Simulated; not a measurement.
# Simulated STM of Hf(0001)-(2x1)-Si surface alloy

Aim: Tersoff-Hamann images and vacuum spectra of Hf(0001)-(2x1)-Si surface alloy.

Program: an electronic-structure code. Level of theory: plane-wave DFT, PBE, built-in PAW, in the first sound run; inputs show where later runs differ. Results are calculated unless marked as measured.

## Step 1: Set-up

The cell holds 8 atoms: 7 Hf and 1 Si. Its edges and angles: a = 6.400 Å, b = 3.200 Å, c = 24.894 Å, α = 90.0°, β = 90.0°, γ = 60.0°. Vacuum lies along c.

## Step 2: Relaxing the slab

The structure is relaxed first, because levels and dipoles at a surface follow the positions of the outer atoms.

Input file input.yaml:

```yaml
crystal:
  lattice:
    - [6.4, 0.0, 0.0]
    - [1.6, 2.7712812921, 0.0]
    - [0.0, 0.0, 24.8936]
  atoms:
    - { symbol: Hf, position: [0.33333333, 0.66666667, 0.3414532249] }
    - { symbol: Hf, position: [0.83333333, 0.66666667, 0.3414532249] }
    - { symbol: Hf, position: [0.0, 0.0, 0.4431339782] }
    - { symbol: Hf, position: [0.5, 0.0, 0.4431339782] }
    - { symbol: Hf, position: [0.33333333, 0.66666667, 0.5448147315] }
    - { symbol: Hf, position: [0.83333333, 0.66666667, 0.5448147315] }
    - { symbol: Hf, position: [0.0, 0.0, 0.6464954848] }
    - { symbol: Si, position: [0.5, 0.0, 0.6585467751] }
kpoints:
  mp_grid: { grid: [5, 10, 1] }
hamiltonian:
  xc: pbe
scf:
  occupations: { method: fermi_dirac, width: 0.1 }
  convergence: { dr2_threshold: 1.0e-08 }
efield:
  axis: 3
  dipole_correction: true
  ramp_position: 0.97
  ramp_width: 0.06
relax:
  f_tol: 0.015
  max_steps: 90
  constraints: [{ sites: [0, 1, 2, 3] }]
output:
  write_potential: true
  write_density: true
  volumetric_format: npy
```

Launch:

```bash
> dft run input.yaml --threads 4 --pin off --max-ram 6144MiB --backend cpu --events-out ev --progress --plain --runs-dir out
```

Numbers of over 12 decimals in the logs are rounded to 6 here.

The program printed:

```text
Engine: dft, aarch64-unknown-linux-gnu
Pseudopotentials: kind: paw
Pseudopotential: Hf, paw, valence charge 26, recommended cutoff 420 eV (normal), Hf.paw
Pseudopotential: Si, paw, valence charge 4, recommended cutoff 420 eV (normal), Si.paw
Functional definition: PBE
  parameter kappa = 0.804
  parameter beta = 0.066725
  exchange = pbe_x(kappa = kappa, mu = beta*pi^2/3)
  correlation = pbe_c(beta = beta)
Crystal: 8 atoms, lattice volume = 441.518 Å³
Basis set: ecut = 420 eV, 8707 PW (Γ), exchange–correlation on 90×48×360 points (8 copies of the dense FFT grid, shifted against one another)
Bands: 112, of which v1, the nominal top of the filled ones, is band 93 counted from 1 (92 counted from 0)
Symmetry: 2 space group operations
Space group: Pm (ITA 6), of the structure as read, at distance tolerance 7.6e-5 Å
k-points: 18 of 50 (time reversal used)
Non-local potential: Hf, projectors of the file, l = 0: 3, l = 1: 2, l = 2: 2, l = 3: 3
Non-local potential: Si, projectors of the file, l = 0: 2, l = 1: 2, l = 2: 2
PAW form: soft (Blöchl's): semilocal exchange-correlation on the pseudo side does not see the compensation charge
PAW one-centre angular grid: Hf, 590 points (default); XC on 64 Gauss nodes
PAW one-centre angular grid: Si, 110 points (default); XC on 64 Gauss nodes
Initial density: superposition of atomic densities (neutral atoms: chi_scale 0, normalization atom), corrected by the library's trained network
Initial wavefunctions: pseudopotential atomic-orbital guess
Functional: x = pbe(κ = 0.804, μ = 0.219515), c = pbe(β = 0.066725)
SCF iter   1: F=—  HF=-110682.005180 eV  |F-HF|=—  |Δ(HF+E_count)|=         —  Δρ=6.50e-3  dr2=4.35e0  ethr=1.77e-3  p=-0.042 e·Å  D=-1.74e-2 V/Å  ΔV_dip=0.43 eV  dr2_dipole=7.16e-1  V_vac-E_F(+/−)=4.84/4.41 eV  ⟨swp⟩=6.1  Hψ=6845  notcnv=0  defer=5
efield: sawtooth ramp at fractional position 0.9700 (set: `efield.ramp_position`, or a place that a band, a saddle search or an elastic batch's reference lends), width 0.0600; the density the first Hamiltonian is built on has a dipole p = -0.042 e·Å; the dipole correction subtracts the counter field D = -1.74e-2 V/Å, which shifts the + side's vacuum level by +0.43 eV against the − side's; the planar-averaged density in the ramp window peaks in size at 4.8e-5 e/Å³
preconditioner: auto → LDOS  [metal: Δε(μ)=0.032 eV  Ē_g=16.693 eV  σ=0.100 eV  W_gap=0.08  n_scr=104 (ndim 8)  ℏωp=23.2 eV  f_vac=0.538  D(μ)=10.05/eV (n_scr^D=52)  β→1.0]
SCF iter   2: F=—  HF=-110681.859080 eV  |F-HF|=—  |Δ(HF+E_count)|=   1.46e-1  Δρ=2.65e-3  dr2=2.44e-1  ethr=1.77e-3  p=0.030 e·Å  D=1.25e-2 V/Å  ΔV_dip=-0.31 eV  dr2_dipole=2.29e-2  V_vac-E_F(+/−)=4.06/4.37 eV  ⟨swp⟩=2.6  Hψ=2580  notcnv=0  defer=17
SCF iter   3: F=—  HF=-110681.847697 eV  |F-HF|=—  |Δ(HF+E_count)|=   1.14e-2  Δρ=1.28e-3  dr2=2.50e-2  ethr=1.31e-4  p=0.018 e·Å  D=7.37e-3 V/Å  ΔV_dip=-0.18 eV  dr2_dipole=2.00e-4  V_vac-E_F(+/−)=4.21/4.39 eV  ⟨swp⟩=2.0  Hψ=3866  notcnv=0  defer=17
SCF iter   4: F=—  HF=-110681.845180 eV  |F-HF|=—  |Δ(HF+E_count)|=   2.52e-3  Δρ=2.49e-4  dr2=8.10e-4  ethr=1.35e-5  p=0.020 e·Å  D=8.33e-3 V/Å  ΔV_dip=-0.21 eV  dr2_dipole=1.45e-7  V_vac-E_F(+/−)=4.17/4.38 eV  ⟨swp⟩=2.1  Hψ=3575  notcnv=0  defer=17
SCF iter   5: F=—  HF=-110681.845256 eV  |F-HF|=—  |Δ(HF+E_count)|=   7.59e-5  Δρ=1.16e-4  dr2=1.06e-4  ethr=4.35e-7  p=0.021 e·Å  D=8.76e-3 V/Å  ΔV_dip=-0.22 eV  dr2_dipole=2.08e-6  V_vac-E_F(+/−)=4.16/4.38 eV  ⟨swp⟩=2.0  Hψ=3585  notcnv=0  defer=17
SCF iter   6: F=—  HF=-110681.845216 eV  |F-HF|=—  |Δ(HF+E_count)|=   4.00e-5  Δρ=3.47e-5  dr2=9.95e-6  ethr=5.69e-8  p=0.021 e·Å  D=8.78e-3 V/Å  ΔV_dip=-0.22 eV  dr2_dipole=7.42e-7  V_vac-E_F(+/−)=4.16/4.38 eV  ⟨swp⟩=2.0  Hψ=3621  notcnv=0  defer=17
SCF iter   7: F=—  HF=-110681.845166 eV  |F-HF|=—  |Δ(HF+E_count)|=   4.98e-5  Δρ=1.28e-5  dr2=9.95e-7  ethr=5.35e-9  p=0.021 e·Å  D=8.79e-3 V/Å  ΔV_dip=-0.22 eV  dr2_dipole=7.07e-8  V_vac-E_F(+/−)=4.16/4.38 eV  ⟨swp⟩=3.1  Hψ=4660  notcnv=0  defer=17
SCF iter   8: F=—  HF=-110681.845167 eV  |F-HF|=—  |Δ(HF+E_count)|=   9.32e-7  Δρ=5.39e-6  dr2=2.73e-7  ethr=5.35e-10  p=0.022 e·Å  D=8.81e-3 V/Å  ΔV_dip=-0.22 eV  dr2_dipole=2.75e-8  V_vac-E_F(+/−)=4.16/4.38 eV  ⟨swp⟩=2.1  Hψ=3607  notcnv=0  defer=17
SCF iter   9: F=—  HF=-110681.845167 eV  |F-HF|=—  |Δ(HF+E_count)|=   1.01e-7  Δρ=1.67e-6  dr2=4.76e-8  ethr=1.47e-10  p=0.022 e·Å  D=8.82e-3 V/Å  ΔV_dip=-0.22 eV  dr2_dipole=1.17e-8  V_vac-E_F(+/−)=4.16/4.38 eV  ⟨swp⟩=2.0  Hψ=3587  notcnv=0  defer=17
SCF iter  10: F=-110681.845167 eV  HF=-110681.845167 eV  |F-HF|=3.00e-9  |Δ(HF+E_count)|=   2.87e-8  Δρ=7.44e-7  dr2=7.04e-9  ethr=5.38e-12  p=0.022 e·Å  D=8.82e-3 V/Å  ΔV_dip=-0.22 eV  dr2_dipole=3.47e-9  V_vac-E_F(+/−)=4.16/4.38 eV  ⟨swp⟩=10.6  Hψ=15724  notcnv=0
SCF 1 converged in 10 iterations: F = -110681.845167 eV  dr2 = 7.04e-9
  greatest PAW one-centre occupation: 0.999 electrons in one spin orbital (limit 2), on the Hf atom at site 1 (counted from 0), in its partial waves of l = 0
relax step   1: F+E_penalty+E_count = -110681.84516712 eV  Δ(F+E_penalty+E_count) = +0.000e0 eV  max|allowed force component| = 1.070e0 eV/Å  Δτ_max = 0.0000 Å  (10 SCF iters, accepted)
Initial density: handed on by an earlier stage of this run
Initial wavefunctions: those handed on with the density
iter 1 solved again at ethr=6.24e-4 eV; its pass at ethr=3.10e-3 eV (dr2=1.16e0 eV) is discarded
SCF iter   1: F=—  HF=-110682.167152 eV  |F-HF|=—  |Δ(HF+E_count)|=         —  Δρ=4.39e-3  dr2=1.38e0  ethr=6.24e-4  p=0.022 e·Å  D=8.82e-3 V/Å  ΔV_dip=-0.22 eV  dr2_dipole=3.96e-1  V_vac-E_F(+/−)=4.18/4.40 eV  ⟨swp⟩=1.1  Hψ=5953  notcnv=0  defer=15
efield: sawtooth ramp at fractional position 0.9700 (set: `efield.ramp_position`, or a place that a band, a saddle search or an elastic batch's reference lends), width 0.0600; the density the first Hamiltonian is built on has a dipole p = 0.022 e·Å; the dipole correction subtracts the counter field D = 8.82e-3 V/Å, which shifts the + side's vacuum level by -0.22 eV against the − side's; the planar-averaged density in the ramp window peaks in size at 3.9e-7 e/Å³
eigensolver tolerance schedule calibrated: the retry pair's looser diagonalisation under-reported the residual by θ = 0.16 (0.22/decade); ethr = c·dr2/N_el runs at the constant in force after the calibration composes with the one it found (an armed cap, an earlier calibration), c = 2.0e-2
[...]
relax step   6: F+E_penalty+E_count = -110682.27603315 eV  Δ(F+E_penalty+E_count) = -3.653e-3 eV  max|allowed force component| = 5.850e-2 eV/Å  Δτ_max = 0.0327 Å  (8 SCF iters, accepted)
[...]
relax step   7: F+E_penalty+E_count = -110682.28990812 eV  Δ(F+E_penalty+E_count) = -1.387e-2 eV  max|allowed force component| = 9.215e-2 eV/Å  Δτ_max = 0.0833 Å  (9 SCF iters, accepted)
[...]
relax step   8: F+E_penalty+E_count = -110682.25967956 eV  Δ(F+E_penalty+E_count) = +3.023e-2 eV  max|allowed force component| = 5.036e-1 eV/Å  Δτ_max = 0.1949 Å  (10 SCF iters, rejected (line search))
[...]
relax step   9: F+E_penalty+E_count = -110682.30111909 eV  Δ(F+E_penalty+E_count) = -1.121e-2 eV  max|allowed force component| = 6.264e-2 eV/Å  Δτ_max = 0.0782 Å  (10 SCF iters, accepted)
SCF iter   1: F=—  HF=-110682.307055 eV  |F-HF|=—  |Δ(HF+E_count)|=         —  Δρ=1.41e-3  dr2=2.10e-2  ethr=1.77e-4  p=0.042 e·Å  D=1.71e-2 V/Å  ΔV_dip=-0.42 eV  dr2_dipole=3.17e-5  V_vac-E_F(+/−)=3.94/4.37 eV  ⟨swp⟩=2.8  Hψ=3137  notcnv=0  defer=14
efield: sawtooth ramp at fractional position 0.9700 (set: `efield.ramp_position`, or a place that a band, a saddle search or an elastic batch's reference lends), width 0.0600; the density the first Hamiltonian is built on has a dipole p = 0.042 e·Å; the dipole correction subtracts the counter field D = 1.71e-2 V/Å, which shifts the + side's vacuum level by -0.42 eV against the − side's; the planar-averaged density in the ramp window peaks in size at 4.1e-7 e/Å³
preconditioner: auto → LDOS  [metal: Δε(μ)=0.022 eV  Ē_g=16.647 eV  σ=0.100 eV  W_gap=0.06  n_scr=104 (ndim 8)  ℏωp=23.2 eV  f_vac=0.553  D(μ)=11.03/eV (n_scr^D=60)  β→1.0]
SCF iter   2: F=—  HF=-110682.304049 eV  |F-HF|=—  |Δ(HF+E_count)|=   3.01e-3  Δρ=6.85e-4  dr2=5.36e-3  ethr=1.13e-5  p=0.044 e·Å  D=1.80e-2 V/Å  ΔV_dip=-0.45 eV  dr2_dipole=8.02e-5  V_vac-E_F(+/−)=3.92/4.37 eV  ⟨swp⟩=2.1  Hψ=4111  notcnv=0  defer=13
SCF iter   3: F=—  HF=-110682.303300 eV  |F-HF|=—  |Δ(HF+E_count)|=   7.49e-4  Δρ=2.26e-4  dr2=4.30e-4  ethr=2.88e-6  p=0.043 e·Å  D=1.78e-2 V/Å  ΔV_dip=-0.44 eV  dr2_dipole=1.65e-6  V_vac-E_F(+/−)=3.92/4.37 eV  ⟨swp⟩=2.1  Hψ=3582  notcnv=0  defer=13
SCF iter   4: F=—  HF=-110682.303219 eV  |F-HF|=—  |Δ(HF+E_count)|=   8.08e-5  Δρ=5.97e-5  dr2=2.99e-5  ethr=2.31e-7  p=0.044 e·Å  D=1.78e-2 V/Å  ΔV_dip=-0.44 eV  dr2_dipole=1.22e-6  V_vac-E_F(+/−)=3.92/4.37 eV  ⟨swp⟩=2.1  Hψ=3731  notcnv=0  defer=13
SCF iter   5: F=—  HF=-110682.303223 eV  |F-HF|=—  |Δ(HF+E_count)|=   3.71e-6  Δρ=2.29e-5  dr2=3.49e-6  ethr=1.61e-8  p=0.044 e·Å  D=1.79e-2 V/Å  ΔV_dip=-0.44 eV  dr2_dipole=6.44e-7  V_vac-E_F(+/−)=3.92/4.37 eV  ⟨swp⟩=2.2  Hψ=3771  notcnv=0  defer=13
SCF iter   6: F=—  HF=-110682.303160 eV  |F-HF|=—  |Δ(HF+E_count)|=   6.30e-5  Δρ=9.25e-6  dr2=3.85e-7  ethr=1.88e-9  p=0.044 e·Å  D=1.79e-2 V/Å  ΔV_dip=-0.44 eV  dr2_dipole=2.50e-10  V_vac-E_F(+/−)=3.92/4.37 eV  ⟨swp⟩=2.2  Hψ=3709  notcnv=0  defer=13
SCF iter   7: F=—  HF=-110682.303160 eV  |F-HF|=—  |Δ(HF+E_count)|=   5.57e-7  Δρ=2.77e-6  dr2=4.00e-8  ethr=2.07e-10  p=0.044 e·Å  D=1.79e-2 V/Å  ΔV_dip=-0.44 eV  dr2_dipole=2.13e-9  V_vac-E_F(+/−)=3.92/4.37 eV  ⟨swp⟩=2.0  Hψ=3605  notcnv=0  defer=13
SCF iter   8: F=—  HF=-110682.303160 eV  |F-HF|=—  |Δ(HF+E_count)|=   8.23e-8  Δρ=1.23e-6  dr2=1.53e-8  ethr=5.38e-12  p=0.044 e·Å  D=1.79e-2 V/Å  ΔV_dip=-0.44 eV  dr2_dipole=3.06e-9  V_vac-E_F(+/−)=3.92/4.37 eV  ⟨swp⟩=11.7  Hψ=17319  notcnv=0
SCF iter   9: F=-110682.303160 eV  HF=-110682.303160 eV  |F-HF|=2.36e-9  |Δ(HF+E_count)|=  8.44e-10  Δρ=4.59e-7  dr2=2.06e-9  ethr=5.38e-12  p=0.044 e·Å  D=1.79e-2 V/Å  ΔV_dip=-0.44 eV  dr2_dipole=7.02e-10  V_vac-E_F(+/−)=3.92/4.37 eV  ⟨swp⟩=10.4  Hψ=15434  notcnv=0
SCF 10 converged in 9 iterations: F = -110682.303160 eV  dr2 = 2.06e-9
relax step  10: F+E_penalty+E_count = -110682.30316044 eV  Δ(F+E_penalty+E_count) = -2.041e-3 eV  max|allowed force component| = 1.047e-2 eV/Å  Δτ_max = 0.0478 Å  (9 SCF iters, accepted)
NSCF: frozen V_eff on 18 k-points
the band table was solved once a step of the walk had ended and its energy, with any forces and stress, was formed, with the checks that follow a solve (8796 applications of the Hamiltonian). They found nothing against the state; the energy, forces and stress were not computed again (output.eigenvalues in the input reference)
WARN: The output density's exchange-correlation potential varies sharply where the density is thin. Do not read a vacuum level from v_tot or v_xc, or from such a field of the output density. On a cell that repeats whose density bears no net charge and no dipole along the vacuum's axis use v_es (v_loc + v_h of the components); under efield.dipole_correction with no amplitude use v_es + v_field, which holds any externa [...]
SCF converged after 9 iterations
Free energy (F): -110682.303160 eV
Harris-Foulkes:  -110682.303160 eV  (|F-HF|=2.36e-9)
Internal energy: -110681.942277 eV  (E = F + TS)
E sigma→0 (E₀):  -110682.122719 eV
Entropy (-TS):   -0.360883 eV (-45.110 meV/atom)
Fermi energy:    4.945189 eV
Dipole field:    D = 0.017837 V/Å  (p = 0.043521 e·Å, saw-weighted, corrected)
Work function:   Φ+ = 3.9228 eV   Φ− = 4.3668 eV
Levels:          The Fermi level and band energies are counted from a zero that moves with the ramp; work functions are not
--- Per-component energies (eV) ---
  E_band       = -2475.805967
  E_kinetic    = 2996.960610
  E_local      = -328545.590901  (includes V_loc(G=0)·N_el)
  E_nonlocal   = -8686.585702
  E_hartree    = 161850.431164
  E_xc         = -2149.128378
  E_vxc        = -1900.902217  (∫ρ·V_xc dr)
  E_paw        = -49004.115387  (= ΣΔE_a)
  E_vpaw       = 9957.441456  (= ΣTr[D̂ρ^β])
  E_aug_tail   = -0.000002  (compensation charges beyond the density's cutoff)
  E_efield     = 0.000388  (sawtooth field / dipole correction)
  E_vefield    = 1.993866  (∫n·V_field dr)
  E_ewald      = 112856.085930
  E_smearing   = -0.360883  (= −TS)
  E_closure    = -0.000000  (closes the sum)
  Σ components = -110682.303160   (vs F -110682.303160, Δ=0.00e0)
--- Forces (eV/Å), atoms counted from 1 ---
  atom   1  Hf     0.04224874    -0.02439232     0.64585173
  atom   2  Hf    -0.01115546     0.00644061     0.54192278
  atom   3  Hf     0.24488694    -0.14138554    -0.94716679
  atom   4  Hf    -0.27571627     0.15918486    -0.23817758
  atom   5  Hf    -0.00593660     0.00342750     0.00567872
  atom   6  Hf     0.00798230    -0.00460858    -0.00211904
  atom   7  Hf     0.00816663    -0.00471500    -0.00191534
  atom   8  Si    -0.01046895     0.00604425    -0.00405098
  max |Σ_I F_I| component: 2.35e-5 eV/Å
--- Band table (eV; the first three rows and the last of 18) ---
  k-point 0: bands = [... 89 lower, 4.8841, 5.1242, 5.2674, 5.3696, 5.6877, 5.9753, 6.0367, 6.1253, ... 15 higher]
  k-point 1: bands = [... 89 lower, 4.7888, 5.0065, 5.0779, 5.2212, 5.4693, 5.6718, 5.7932, 5.8410, ... 15 higher]
  k-point 2: bands = [... 89 lower, 4.4130, 4.5141, 4.6977, 4.8209, 5.0132, 5.1184, 5.4217, 5.4885, ... 15 higher]
  k-point 17: bands = [... 89 lower, 4.2967, 4.5160, 4.5728, 4.7210, 4.8774, 5.3389, 5.3703, 5.6704, ... 15 higher]
--- Relaxed structure (10 steps of the walk, 9 accepted, 0 SCFs on fresh bases) ---
  F+E_penalty+E_count = -110682.30316044 eV   max|allowed force component| = 1.047e-2 eV/Å
  atoms:
    - { symbol: Hf, position: [0.33333333, 0.666667, 0.341453] }
    - { symbol: Hf, position: [0.833333, 0.66666667, 0.341453] }
    - { symbol: Hf, position: [0.0, 0.0, 0.443134] }
    - { symbol: Hf, position: [0.5, 0, 0.443134] }
    - { symbol: Hf, position: [0.335170, 0.664830, 0.551760] }
    - { symbol: Hf, position: [0.836975, 0.663025, 0.543408] }
    - { symbol: Hf, position: [-0.049595, 0.049595, 0.641883] }
    - { symbol: Si, position: [0.526054, -0.026054, 0.637339] }
```

Run time: 3.9 min. Hardware: 4 threads of Arm Neoverse V2, shared host; peak memory 1.6 GiB; 16 min of CPU time.

The steps of the relaxation:

| step | energy less that of the first step (eV) | largest force component (eV/Å) |
| --- | --- | --- |
| 1 | 0.0000 | 1.0699 |
| 2 | -0.2609 | 0.8349 |
| 3 | -0.3989 | 0.3272 |
| 4 | -0.4204 | 0.1662 |
| 5 | -0.4272 | 0.0307 |
| 6 | -0.4309 | 0.0585 |
| 7 | -0.4447 | 0.0921 |
| 8 | -0.4145 | 0.5036 |
| 9 | -0.4560 | 0.0626 |
| 10 | -0.4580 | 0.0105 |

Relaxation step 8 was tried and not accepted.

The run keeps the 2 symmetry operations that it works with, so distortions that break them were not tested.

The atoms that moved most (Å):

| atom | dx | dy | dz | length |
| --- | --- | --- | --- | --- |
| Si8 | 0.125 | -0.072 | -0.528 | 0.547 |
| Hf7 | -0.238 | 0.137 | -0.115 | 0.298 |
| Hf5 | 0.009 | -0.005 | 0.173 | 0.173 |
| Hf6 | 0.017 | -0.010 | -0.035 | 0.040 |

Final coordinates:

```cif
data_structure
_symmetry_space_group_name_H-M 'P 1'
_symmetry_Int_Tables_number 1
_cell_length_a 6.4000
_cell_length_b 3.2000
_cell_length_c 24.8936
_cell_angle_alpha 90.000
_cell_angle_beta 90.000
_cell_angle_gamma 60.000
_cell_volume 441.52
loop_
_atom_site_label
_atom_site_type_symbol
_atom_site_fract_x
_atom_site_fract_y
_atom_site_fract_z
_atom_site_occupancy
Hf1 Hf 0.33333 0.66667 0.34145 1
Hf2 Hf 0.83333 0.66667 0.34145 1
Hf3 Hf 0.00000 0.00000 0.44313 1
Hf4 Hf 0.50000 0.00000 0.44313 1
Hf5 Hf 0.33517 0.66483 0.55176 1
Hf6 Hf 0.83698 0.66302 0.54341 1
Hf7 Hf 0.95040 0.04960 0.64188 1
Si8 Si 0.52605 0.97395 0.63734 1
```

Numbers from this step:

```yaml
energy_at_zero_smearing: -110682.1227 eV
work_function_upper_face: 3.923 eV
work_function_lower_face: 4.367 eV
dipole_along_the_normal: 0.04352 e·Å
step_between_the_vacuum_levels: -0.4440 eV
```

The relaxation took 10 steps and lowered the energy by 0.46 eV; the largest force on the free atoms ends at 0.010 eV/Å.

The work function of the upper face is 3.92 eV.

(Continued in part 2 of 4.)

[Logs are printed without paths, hosts, clocks, repeated set-up lines and the standing remarks that a program may print on its own settings, such as how far it seeks lower states.]

[Hosts, paths, dates, database ids (printed as entryN), source tags and the programs' standing remarks are cut or masked in the printed files.]
